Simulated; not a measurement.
## C on Ru(0001): change of the work function

Wanted: Δφ(θ) for C/Ru(0001), starting from the bridge site.

Method: plane-wave DFT, r2SCAN, built-in PAW.

## 1. The structure

The cell holds 4 atoms: 4 Ru. Its edges and angles: a = 2.700 Å, b = 2.700 Å, c = 24.415 Å, α = 90.0°, β = 90.0°, γ = 60.0°. Vacuum lies along c.

Coordinates:

```cif
data_structure
_symmetry_space_group_name_H-M 'P 1'
_symmetry_Int_Tables_number 1
_cell_length_a 2.7000
_cell_length_b 2.7000
_cell_length_c 24.4152
_cell_angle_alpha 90.000
_cell_angle_beta 90.000
_cell_angle_gamma 60.000
_cell_volume 154.14
loop_
_atom_site_label
_atom_site_type_symbol
_atom_site_fract_x
_atom_site_fract_y
_atom_site_fract_z
_atom_site_occupancy
Ru1 Ru 0.66667 0.66667 0.36862 1
Ru2 Ru 0.00000 0.00000 0.45621 1
Ru3 Ru 0.66667 0.66667 0.54379 1
Ru4 Ru 0.00000 0.00000 0.63138 1
```

## 2. The clean slab

The bare slab comes first, as the zero from which every change is counted. The two lowest layers are held at bulk places and the upper ones relax. The dipole correction removes the false field that a one-sided slab makes across the periodic vacuum, so each face gets a flat vacuum level of its own.

input.yaml

```yaml
crystal:
  lattice:
    - [2.7, 0.0, 0.0]
    - [1.35, 2.3382685902, 0.0]
    - [0.0, 0.0, 24.4152]
  atoms:
    - { symbol: Ru, position: [0.6666666667, 0.6666666667, 0.3686228251] }
    - { symbol: Ru, position: [0.0, 0.0, 0.4562076084] }
    - { symbol: Ru, position: [0.6666666667, 0.6666666667, 0.5437923916] }
    - { symbol: Ru, position: [0.0, 0.0, 0.6313771749] }
kpoints:
  mp_grid: { grid: [13, 13, 1] }
hamiltonian:
  xc: r2scan
scf:
  occupations: { method: fermi_dirac, width: 0.1 }
  convergence: { dr2_threshold: 1.0e-08 }
efield:
  axis: 3
  dipole_correction: true
  ramp_position: 0.97
  ramp_width: 0.06
relax:
  f_tol: 0.02
  max_steps: 60
  constraints: [{ sites: [0, 1] }]
output:
  write_potential: true
  write_density: true
  volumetric_format: npy
```

Started as:

```console
$ dft run input.yaml --threads 4 --pin off --max-ram 12288MiB --backend cpu --events-out ev --progress --plain --runs-dir out
```

Numbers of over 12 decimals in the logs are rounded to 6 here.

Log:

```text
Engine: dft, aarch64-unknown-linux-gnu
Pseudopotentials: kind: paw
Pseudopotential: Ru, paw, valence charge 16, recommended cutoff 500 eV (meta_gga), Ru.paw
Functional definition: r2SCAN
  parameter k0 = 0.174
  parameter k1 = 0.065
  parameter a1 = 4.9479
  exchange = r2scan_x(k0 = k0, k1 = k1, a1 = a1)
  correlation = r2scan_c
Crystal: 4 atoms, lattice volume = 154.141 Å³
Basis set: ecut = 500 eV, 3833 PW (Γ), exchange–correlation on 80×80×720 points (64 copies of the dense FFT grid, shifted against one another)
Bands: 39, of which v1, the nominal top of the filled ones, is band 32 counted from 1 (31 counted from 0)
Symmetry: 6 space group operations
k-points: 21 of 169 (time reversal used)
Non-local potential: Ru, projectors of the file, l = 0: 3, l = 1: 2, l = 2: 2, l = 3: 1
PAW form: soft (Blöchl's): semilocal exchange-correlation on the pseudo side does not see the compensation charge
PAW frozen core: Ru, regenerated for the run's functional (the file was generated under x = pbe(κ = 0.804, μ = 0.219515), c = pbe(β = 0.066725))
PAW one-centre angular grid: Ru, 590 points (default); XC on 160 Gauss nodes
Initial density: superposition of atomic densities (neutral atoms: chi_scale 0, normalization atom), corrected by the library's trained network
Initial wavefunctions: pseudopotential atomic-orbital guess
Functional: x = r2scan, c = r2scan; τ floored in thin density (d = 2e-4 eV/Å³)
SCF iter   1: F=—  HF=-23560.542953 eV  |F-HF|=—  |Δ(HF+E_count)|=         —  Δρ=9.38e-3  dr2=3.14e-1  dr2_τ=3.61e-2  ethr=1.77e-3  p=0.000 e·Å  D=1.89e-14 V/Å  ΔV_dip=-0.00 eV  dr2_dipole=5.36e-8  V_vac-E_F(+/−)=4.83/4.83 eV  ⟨swp⟩=7.5  Hψ=3589  notcnv=0
efield: sawtooth ramp at fractional position 0.9700 (set: `efield.ramp_position`, or a place that a band, a saddle search or an elastic batch's reference lends), width 0.0600; the density the first Hamiltonian is built on has a dipole p = 0.000 e·Å; the dipole correction subtracts the counter field D = 1.89e-14 V/Å, which shifts the + side's vacuum level by -0.00 eV against the − side's; the planar-averaged density in the ramp window peaks in size at 1.0e-5 e/Å³
preconditioner: auto → LDOS  [metal: Δε(μ)=0.036 eV  Ē_g=4.938 eV  σ=0.100 eV  W_gap=0.09  n_scr=18 (ndim 8)  ℏωp=16.9 eV  f_vac=0.584  D(μ)=4.62/eV (n_scr^D=18)  β→1.0]
SCF iter   2: F=—  HF=-23560.586745 eV  |F-HF|=—  |Δ(HF+E_count)|=   4.38e-2  Δρ=3.67e-3  dr2=2.58e-2  dr2_τ=7.07e-3  ethr=4.91e-4  p=0.000 e·Å  D=3.45e-6 V/Å  ΔV_dip=-0.00 eV  dr2_dipole=1.12e-6  V_vac-E_F(+/−)=5.02/5.02 eV  ⟨swp⟩=2.0  Hψ=1446  notcnv=0
SCF iter   3: F=—  HF=-23560.583710 eV  |F-HF|=—  |Δ(HF+E_count)|=   3.04e-3  Δρ=1.50e-3  dr2=5.09e-3  dr2_τ=3.62e-4  ethr=4.04e-5  p=-0.000 e·Å  D=-1.15e-5 V/Å  ΔV_dip=0.00 eV  dr2_dipole=1.84e-6  V_vac-E_F(+/−)=5.06/5.06 eV  ⟨swp⟩=3.8  Hψ=1991  notcnv=0
SCF iter   4: F=—  HF=-23560.582571 eV  |F-HF|=—  |Δ(HF+E_count)|=   1.14e-3  Δρ=3.11e-4  dr2=2.22e-4  dr2_τ=2.12e-5  ethr=7.95e-6  p=-0.000 e·Å  D=-9.06e-6 V/Å  ΔV_dip=0.00 eV  dr2_dipole=4.29e-8  V_vac-E_F(+/−)=5.06/5.06 eV  ⟨swp⟩=2.4  Hψ=1295  notcnv=0
SCF iter   5: F=—  HF=-23560.582603 eV  |F-HF|=—  |Δ(HF+E_count)|=   3.21e-5  Δρ=1.13e-4  dr2=1.71e-5  dr2_τ=2.28e-6  ethr=3.46e-7  p=-0.000 e·Å  D=-3.11e-6 V/Å  ΔV_dip=0.00 eV  dr2_dipole=1.89e-8  V_vac-E_F(+/−)=5.08/5.08 eV  ⟨swp⟩=3.2  Hψ=1679  notcnv=0
SCF iter   6: F=—  HF=-23560.582613 eV  |F-HF|=—  |Δ(HF+E_count)|=   9.52e-6  Δρ=3.37e-5  dr2=3.53e-6  dr2_τ=1.69e-7  ethr=2.67e-8  p=-0.000 e·Å  D=-1.88e-6 V/Å  ΔV_dip=0.00 eV  dr2_dipole=6.36e-10  V_vac-E_F(+/−)=5.08/5.08 eV  ⟨swp⟩=2.7  Hψ=1430  notcnv=0
SCF iter   7: F=—  HF=-23560.582684 eV  |F-HF|=—  |Δ(HF+E_count)|=   7.17e-5  Δρ=1.20e-5  dr2=5.25e-7  dr2_τ=4.16e-8  ethr=5.52e-9  p=0.000 e·Å  D=1.43e-7 V/Å  ΔV_dip=-0.00 eV  dr2_dipole=8.99e-11  V_vac-E_F(+/−)=5.09/5.09 eV  ⟨swp⟩=2.2  Hψ=1322  notcnv=0
SCF iter   8: F=—  HF=-23560.582685 eV  |F-HF|=—  |Δ(HF+E_count)|=   2.05e-7  Δρ=4.44e-6  dr2=4.49e-8  dr2_τ=1.91e-9  ethr=8.20e-10  p=0.000 e·Å  D=5.89e-8 V/Å  ΔV_dip=-0.00 eV  dr2_dipole=2.44e-11  V_vac-E_F(+/−)=5.09/5.09 eV  ⟨swp⟩=2.6  Hψ=1287  notcnv=0
SCF iter   9: F=-23560.582685 eV  HF=-23560.582685 eV  |F-HF|=3.82e-10  |Δ(HF+E_count)|=   3.54e-8  Δρ=9.37e-7  dr2=2.25e-9  dr2_τ=2.34e-10  ethr=1.56e-11  p=0.000 e·Å  D=2.01e-7 V/Å  ΔV_dip=-0.00 eV  dr2_dipole=1.09e-11  V_vac-E_F(+/−)=5.09/5.09 eV  ⟨swp⟩=11.5  Hψ=6492  notcnv=0
SCF 1 converged in 9 iterations: F = -23560.582685 eV  dr2 = 2.25e-9
  greatest PAW one-centre occupation: 0.997 electrons in one spin orbital (limit 2), on the Ru atom at site 0 (counted from 0), in its partial waves of l = 1
relax step   1: F+E_penalty+E_count = -23560.58268461 eV  Δ(F+E_penalty+E_count) = +0.000e0 eV  max|allowed force component| = 8.299e-1 eV/Å  Δτ_max = 0.0000 Å  (9 SCF iters, accepted)
Initial density: handed on by an earlier stage of this run
Initial wavefunctions: those handed on with the density
SCF iter   1: F=—  HF=-23560.105947 eV  |F-HF|=—  |Δ(HF+E_count)|=         —  Δρ=1.67e-2  dr2=4.76e0  dr2_τ=3.77e0  ethr=3.10e-3  p=0.000 e·Å  D=2.78e-7 V/Å  ΔV_dip=-0.00 eV  dr2_dipole=1.75e0  V_vac-E_F(+/−)=5.01/5.01 eV  ⟨swp⟩=4.4  Hψ=2071  notcnv=0
efield: sawtooth ramp at fractional position 0.9700 (set: `efield.ramp_position`, or a place that a band, a saddle search or an elastic batch's reference lends), width 0.0600; the density the first Hamiltonian is built on has a dipole p = 0.000 e·Å; the dipole correction subtracts the counter field D = 2.78e-7 V/Å, which shifts the + side's vacuum level by -0.00 eV against the − side's; the planar-averaged density in the ramp window peaks in size at 9.8e-6 e/Å³
preconditioner: auto → LDOS  [metal: Δε(μ)=0.037 eV  Ē_g=5.101 eV  σ=0.100 eV  W_gap=0.09  n_scr=18 (ndim 8)  ℏωp=16.9 eV  f_vac=0.591  D(μ)=4.22/eV (n_scr^D=16)  β→1.0]
SCF iter   2: F=—  HF=-23560.629341 eV  |F-HF|=—  |Δ(HF+E_count)|=   5.23e-1  Δρ=8.30e-3  dr2=8.12e-1  dr2_τ=4.18e-2  ethr=3.10e-3  p=0.012 e·Å  D=1.46e-2 V/Å  ΔV_dip=-0.36 eV  dr2_dipole=3.33e-1  V_vac-E_F(+/−)=4.77/5.13 eV  ⟨swp⟩=2.2  Hψ=1193  notcnv=0
SCF iter   3: F=—  HF=-23560.606638 eV  |F-HF|=—  |Δ(HF+E_count)|=   2.27e-2  Δρ=3.13e-3  dr2=1.26e-1  dr2_τ=2.74e-3  ethr=1.27e-3  p=0.005 e·Å  D=5.61e-3 V/Å  ΔV_dip=-0.14 eV  dr2_dipole=3.66e-2  V_vac-E_F(+/−)=4.96/5.10 eV  ⟨swp⟩=2.2  Hψ=1221  notcnv=0
[...]
SCF iter   1: F=—  HF=-23560.620563 eV  |F-HF|=—  |Δ(HF+E_count)|=         —  Δρ=3.19e-4  dr2=1.27e-3  dr2_τ=2.00e-3  ethr=5.73e-6  p=0.002 e·Å  D=2.08e-3 V/Å  ΔV_dip=-0.05 eV  dr2_dipole=4.76e-4  V_vac-E_F(+/−)=5.02/5.07 eV  ⟨swp⟩=2.1  Hψ=1357  notcnv=0
efield: sawtooth ramp at fractional position 0.9700 (set: `efield.ramp_position`, or a place that a band, a saddle search or an elastic batch's reference lends), width 0.0600; the density the first Hamiltonian is built on has a dipole p = 0.002 e·Å; the dipole correction subtracts the counter field D = 2.08e-3 V/Å, which shifts the + side's vacuum level by -0.05 eV against the − side's; the planar-averaged density in the ramp window peaks in size at 4.3e-6 e/Å³
preconditioner: auto → LDOS  [metal: Δε(μ)=0.041 eV  Ē_g=5.011 eV  σ=0.100 eV  W_gap=0.10  n_scr=18 (ndim 8)  ℏωp=16.9 eV  f_vac=0.589  D(μ)=4.55/eV (n_scr^D=16)  β→1.0]
SCF iter   2: F=—  HF=-23560.621606 eV  |F-HF|=—  |Δ(HF+E_count)|=   1.04e-3  Δρ=2.31e-4  dr2=1.04e-4  dr2_τ=6.87e-6  ethr=1.98e-6  p=0.001 e·Å  D=1.72e-3 V/Å  ΔV_dip=-0.04 eV  dr2_dipole=1.47e-5  V_vac-E_F(+/−)=5.03/5.07 eV  ⟨swp⟩=2.5  Hψ=1532  notcnv=0
SCF iter   3: F=—  HF=-23560.621598 eV  |F-HF|=—  |Δ(HF+E_count)|=   8.26e-6  Δρ=6.73e-5  dr2=2.16e-5  dr2_τ=2.06e-6  ethr=1.63e-7  p=0.002 e·Å  D=1.96e-3 V/Å  ΔV_dip=-0.05 eV  dr2_dipole=3.02e-6  V_vac-E_F(+/−)=5.02/5.07 eV  ⟨swp⟩=2.4  Hψ=1409  notcnv=0
SCF iter   4: F=—  HF=-23560.621595 eV  |F-HF|=—  |Δ(HF+E_count)|=   2.46e-6  Δρ=2.79e-5  dr2=3.04e-6  dr2_τ=1.68e-7  ethr=3.38e-8  p=0.002 e·Å  D=1.95e-3 V/Å  ΔV_dip=-0.05 eV  dr2_dipole=6.05e-7  V_vac-E_F(+/−)=5.02/5.07 eV  ⟨swp⟩=2.8  Hψ=1447  notcnv=0
SCF iter   5: F=—  HF=-23560.621663 eV  |F-HF|=—  |Δ(HF+E_count)|=   6.75e-5  Δρ=9.77e-6  dr2=2.13e-7  dr2_τ=1.51e-8  ethr=4.75e-9  p=0.002 e·Å  D=1.98e-3 V/Å  ΔV_dip=-0.05 eV  dr2_dipole=7.11e-8  V_vac-E_F(+/−)=5.02/5.07 eV  ⟨swp⟩=2.4  Hψ=1238  notcnv=0
SCF iter   6: F=—  HF=-23560.621663 eV  |F-HF|=—  |Δ(HF+E_count)|=   8.54e-8  Δρ=3.25e-6  dr2=3.24e-8  dr2_τ=2.46e-9  ethr=3.33e-10  p=0.002 e·Å  D=2.01e-3 V/Å  ΔV_dip=-0.05 eV  dr2_dipole=3.68e-11  V_vac-E_F(+/−)=5.02/5.07 eV  ⟨swp⟩=2.6  Hψ=1613  notcnv=0
SCF iter   7: F=-23560.621663 eV  HF=-23560.621663 eV  |F-HF|=1.79e-9  |Δ(HF+E_count)|=   2.35e-9  Δρ=1.45e-6  dr2=4.52e-9  dr2_τ=2.08e-10  ethr=1.56e-11  p=0.002 e·Å  D=2.01e-3 V/Å  ΔV_dip=-0.05 eV  dr2_dipole=1.36e-10  V_vac-E_F(+/−)=5.02/5.07 eV  ⟨swp⟩=11.3  Hψ=6403  notcnv=0
SCF 4 converged in 7 iterations: F = -23560.621663 eV  dr2 = 4.52e-9
relax step   4: F+E_penalty+E_count = -23560.62166294 eV  Δ(F+E_penalty+E_count) = -4.995e-5 eV  max|allowed force component| = 2.400e-4 eV/Å  Δτ_max = 0.0038 Å  (7 SCF iters, accepted)
NSCF: frozen V_eff on 21 k-points
the band table was solved once a step of the walk had ended and its energy, with any forces and stress, was formed, with the checks that follow a solve (3558 applications of the Hamiltonian). They found nothing against the state; the energy, forces and stress were not computed again (output.eigenvalues in the input reference)
iter 1 solved again at ethr=7.16e-12 eV; its pass at ethr=3.10e-3 eV (dr2=4.58e-9 eV) is discarded
SCF iter   1: F=—  HF=-23560.621663 eV  |F-HF|=—  |Δ(HF+E_count)|=         —  Δρ=1.45e-6  dr2=4.51e-9  dr2_τ=2.08e-10  ethr=7.16e-12  p=0.002 e·Å  D=2.01e-3 V/Å  ΔV_dip=-0.05 eV  dr2_dipole=1.36e-10  V_vac-E_F(+/−)=5.02/5.07 eV  ⟨swp⟩=1.6  Hψ=2961  notcnv=0
efield: sawtooth ramp at fractional position 0.9700 (kept from the solve that this one continues, or follows in the run), width 0.0600; the density the first Hamiltonian is built on has a dipole p = 0.002 e·Å; the dipole correction subtracts the counter field D = 2.01e-3 V/Å, which shifts the + side's vacuum level by -0.05 eV against the − side's; the planar-averaged density in the ramp window peaks in size at 4.3e-6 e/Å³
preconditioner: auto → LDOS  [metal: Δε(μ)=0.038 eV  Ē_g=5.012 eV  σ=0.100 eV  W_gap=0.09  n_scr=18 (ndim 8)  ℏωp=16.9 eV  f_vac=0.589  D(μ)=4.55/eV (n_scr^D=16)  β→1.0]
SCF iter   2: F=-23560.621663 eV  HF=-23560.621663 eV  |F-HF|=5.42e-10  |Δ(HF+E_count)|=   3.83e-9  Δρ=6.02e-7  dr2=1.59e-9  dr2_τ=4.71e-11  ethr=7.05e-12  p=0.002 e·Å  D=2.01e-3 V/Å  ΔV_dip=-0.05 eV  dr2_dipole=1.57e-10  V_vac-E_F(+/−)=5.02/5.07 eV  ⟨swp⟩=10.0  Hψ=5763  notcnv=0
SCF 5 converged in 2 iterations: F = -23560.621663 eV  dr2 = 1.59e-9
NSCF: frozen V_eff on 21 k-points
the band table was solved once a step of the walk had ended and its energy, with any forces and stress, was formed, with the checks that follow a solve (3523 applications of the Hamiltonian). They found nothing against the state; the energy, forces and stress were not computed again (output.eigenvalues in the input reference)
WARN: The output density's exchange-correlation potential varies sharply where the density is thin. Do not read a vacuum level from v_tot or v_xc, or from such a field of the output density. On a cell that repeats whose density bears no net charge and no dipole along the vacuum's axis use v_es (v_loc + v_h of the components); under efield.dipole_correction with no amplitude use v_es + v_field, which holds any externa [...]
SCF converged after 2 iterations
Free energy (F): -23560.621663 eV
Harris-Foulkes:  -23560.621663 eV  (|F-HF|=5.42e-10)
Internal energy: -23560.473467 eV  (E = F + TS)
E sigma→0 (E₀):  -23560.547565 eV
Entropy (-TS):   -0.148196 eV (-37.049 meV/atom)
Fermi energy:    5.036218 eV
Dipole field:    D = 0.002034 V/Å  (p = 0.001732 e·Å, saw-weighted, corrected)
Work function:   Φ+ = 5.0210 eV   Φ− = 5.0706 eV
Levels:          The Fermi level and band energies are counted from a zero that moves with the ramp; work functions are not
--- Per-component energies (eV) ---
  E_band       = -1441.709792
  E_kinetic    = 2053.517855
  E_local      = -109436.492756  (includes V_loc(G=0)·N_el)
  E_nonlocal   = 1373.887911
  E_hartree    = 53235.109671
  E_xc         = -733.601199
  E_vxc        = -1062.921306  (∫ρ·V_xc dr)
  E_paw        = -13916.430614  (= ΣΔE_a)
  E_vpaw       = -915.014262  (= ΣTr[D̂ρ^β])
  E_aug_tail   = 0.000389  (compensation charges beyond the density's cutoff)
  E_vtau       = 75.097235  (kinetic-family band-sum trace: ∫τ·v_τ [+ j·A + Jᵃ·Aᵃ] dr)
  E_efield     = 0.000002  (sawtooth field / dipole correction)
  E_vefield    = 0.003286  (∫n·V_field dr)
  E_ewald      = 43864.779098
  E_core_change = -1.243822  (= ΣΔE_core)
  E_smearing   = -0.148196  (= −TS)
  E_closure    = 0.000000  (closes the sum)
  Σ components = -23560.621663   (vs F -23560.621663, Δ=0.00e0)
--- Forces (eV/Å), atoms counted from 1 ---
  atom   1  Ru     0.00000000     0.00000000     0.80750697
  atom   2  Ru    -0.00000000     0.00000000    -0.80754663
  atom   3  Ru    -0.00000000    -0.00000000    -0.00019392
  atom   4  Ru    -0.00000000    -0.00000000     0.00024264
  max |Σ_I F_I| component: 9.06e-6 eV/Å
--- Band table (eV; the first three rows and the last of 21) ---
  k-point 0: bands = [... 28 lower, 2.9756, 2.9756, 3.2469, 4.1270, 4.1270, 5.1544, 5.1895, 5.1895, ... 3 higher]
  k-point 1: bands = [... 28 lower, 2.9419, 3.1223, 3.2971, 3.9852, 4.0805, 4.6989, 4.9799, 5.1375, ... 3 higher]
  k-point 2: bands = [... 28 lower, 3.1421, 3.2776, 3.5439, 3.5723, 4.0712, 4.1614, 4.7630, 5.0453, ... 3 higher]
  k-point 20: bands = [... 28 lower, 3.0201, 3.7498, 4.3814, 5.6649, 5.7136, 5.9040, 6.2559, 6.4500, ... 3 higher]
--- Relaxed structure (4 steps of the walk, 4 accepted, 0 SCFs on fresh bases) ---
  F+E_penalty+E_count = -23560.62166294 eV   max|allowed force component| = 2.400e-4 eV/Å
  atoms:
    - { symbol: Ru, position: [0.666667, 0.666667, 0.3686228251] }
    - { symbol: Ru, position: [0.0, 0.0, 0.456208] }
    - { symbol: Ru, position: [0.666667, 0.666667, 0.543504] }
    - { symbol: Ru, position: [-3.85903460076146e-18, 0, 0.627533] }
```

Run time: 31 s. Hardware: 4 threads of Arm Neoverse V1, shared host; peak memory 0.75 GiB; 2 min of CPU time.

Relaxation path:

| step | energy less that of the first step (eV) | largest force component (eV/Å) |
| --- | --- | --- |
| 1 | 0.0000 | 0.8299 |
| 2 | -0.0188 | 0.6589 |
| 3 | -0.0389 | 0.0313 |
| 4 | -0.0390 | 0.0002 |

Forces are held to the 6 operations that the run works with; a distortion that breaks them can't arise in this run.

The atoms that moved most (Å):

| atom | dx | dy | dz | length |
| --- | --- | --- | --- | --- |
| Ru4 | 0.000 | 0.000 | -0.094 | 0.094 |
| Ru3 | 0.000 | 0.000 | -0.007 | 0.007 |

Final coordinates:

```xyz
4
Lattice="2.7000 0.0000 0.0000 1.3500 2.3383 0.0000 0.0000 0.0000 24.4152" Properties=species:S:1:pos:R:3
Ru    2.7000    1.5588    9.0000
Ru    0.0000    0.0000   11.1384
Ru    2.7000    1.5588   13.2698
Ru    0.0000    0.0000   15.3214
```

Numbers from this step:

```
energy at zero smearing        : -23560.5476 eV
work function, upper face      : 5.021 eV
work function, lower face      : 5.071 eV
dipole along the normal        : 0.001732 e·Å
step between the vacuum levels : -0.04966 eV
```

Running mean over 2.138 Å of the planar mean; the ramp of the sawtooth is left out. Table of electron's electrostatic potential energy less the Fermi level by z:

| z (Å) | electron's electrostatic potential energy less the Fermi level (eV) |
| --- | --- |
| 3.0 | 5.07 |
| 3.5 | 5.07 |
| 4.0 | 5.07 |
| 4.5 | 5.07 |
| 5.0 | 5.06 |
| 5.5 | 5.05 |
| 6.0 | 4.98 |
| 6.5 | 4.76 |
| 7.0 | 3.95 |
| 7.5 | 0.779 |
| 8.0 | -6.21 |
| 8.5 | -12.2 |
| 9.0 | -14.1 |
| 9.5 | -14.4 |
| 10.0 | -14.5 |
| 10.5 | -14.6 |
| 11.0 | -14.7 |
| 11.5 | -14.8 |
| 12.0 | -14.9 |
| 12.5 | -14.9 |
| 13.0 | -14.9 |
| 13.5 | -15.1 |
| 14.0 | -15.7 |
| 14.5 | -15.8 |
| 15.0 | -14.9 |
| 15.5 | -13.9 |
| 16.0 | -10.7 |
| 16.5 | -3.54 |
| 17.0 | 2.32 |
| 17.5 | 4.31 |
| 18.0 | 4.82 |
| 18.5 | 4.96 |
| 19.0 | 5.01 |
| 19.5 | 5.02 |
| 20.0 | 5.02 |
| 20.5 | 5.02 |
| 21.0 | 5.02 |

The relaxation took 4 steps and lowered the energy by 0.039 eV; the largest force on the free atoms ends at 2.4e-4 eV/Å.

The work function of the upper face is 5.02 eV.

(Continued in part 2 of 5.)

[Logs are printed without paths, hosts, clocks, repeated set-up lines and the standing remarks that a program may print on its own settings, such as how far it seeks lower states.]

[Hosts, paths, dates, database ids (printed as entryN), source tags and the programs' standing remarks are cut or masked in the printed files.]

[Maps of the electrostatic potential energy from the program leave out the sawtooth potential of an applied field or a dipole correction, so their vacuum need not be flat; planar profiles and work functions include it.]
